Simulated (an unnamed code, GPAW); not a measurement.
# BAs (110), 5 units: dipole along the normal against field, fitted and tested on a withheld row

System: BAs (110), 5 units, 5 B and 5 As in the cell. Cell as run: a = 3.371, b = 4.844, c = 21.137 Å, angles 90.0, 90.0, 90.0°, 10 atoms.

Method: unnamed-code plane waves; layer without images along its normal, relaxation of atoms and in-plane cell; induced dipole against applied field (GPAW 26.7.0 and the unnamed code). Settings shared by all rows: cutoff 500 eV. The levels nearest the Fermi level on the mesh lie 0.412 eV apart, so the slab is gapped there: the smearing puts the Fermi level inside the gap, and from either face the ionisation energy is the work function plus 0.18 eV. Both are Kohn-Sham levels on the mesh, and semilocal gaps are too small, so the affinity tends to come out too large and the ionisation energy too small. The layer's cell and atoms come from the relaxation; spin-orbit coupling and temperature are left out.

Results; the value marked ? is withheld:

```
field (V/Å)  dipole along the normal (e·Å)
       -0.2                              ?
       -0.1                        -0.0795
      -0.05                        -0.0398
          0                         0.0000
       0.05                         0.0398
        0.1                         0.0795
        0.2                         0.1591
        0.3                         0.2387
```

Q: Fit the rows given and predict the dipole along the normal at field = -0.2 V/Å.

**Law.** In a weak field the induced dipole is proportional to the field, so the points should lie on a straight line whose intercept is the permanent dipole. In symbols, p = c0 + c1 F, with dipole along the normal in e·Å.

**Fit.** Least squares on 7 rows: the means are 0.0714286 for F and 0.0568286 for the value; the sums about the means are Sxx = 0.119286 and Sxy = 0.0948957. So c1 = Sxy/Sxx = 0.795533 and c0 = 0.0568286 − c1 × 0.0714286 = 4.7904e-6.

```
field (V/Å)  computed       fit  computed − fit
       -0.1   -0.0795  -0.07955         0.00005
      -0.05   -0.0398  -0.03977        -0.00003
          0    0.0000   0.00000         0.00000
       0.05    0.0398   0.03978         0.00002
        0.1    0.0795   0.07956        -0.00006
        0.2    0.1591   0.15911        -0.00001
        0.3    0.2387   0.23866         0.00004
```

The slope, 0.796 e Å²/V, is the response of the cell; times 14.40 eV Å it is a polarisability volume α of 11.5 Å³. Over the cell's area of 16.33 Å², 4πα/A = 8.82 Å, which in a slab model is d (1 − 1/ε).

**Prediction.** At field = -0.2 V/Å the law predicts -0.15910 e·Å. The computed value is -0.1591 e·Å, within one unit of its last digit of the prediction. The row lies beyond the fitted rows, so this is an extrapolation. The miss is of the size of the rounding of the printed values.

Wall times in the study that this comes from, which may hold more runs than are used here (GPAW, whole script, PBE, BAs, 10 atoms, k-mesh 8×6, cutoff 500 eV), on shared hosts:

| hardware | runs | wall time |
| --- | --- | --- |
| about 3 cores of AMD EPYC 7R32 (Zen 2) | 1 | 71 s |
| 2 threads of AMD EPYC 7R32 (Zen 2) | 7 | 97 s to 1.8 min each |

[Logs are printed without paths, hosts, clocks, repeated set-up lines and the standing remarks that a program may print on its own settings, such as how far it seeks lower states.]

[Hosts, paths, dates, database ids (printed as entryN), source tags and the programs' standing remarks are cut or masked in the printed files.]
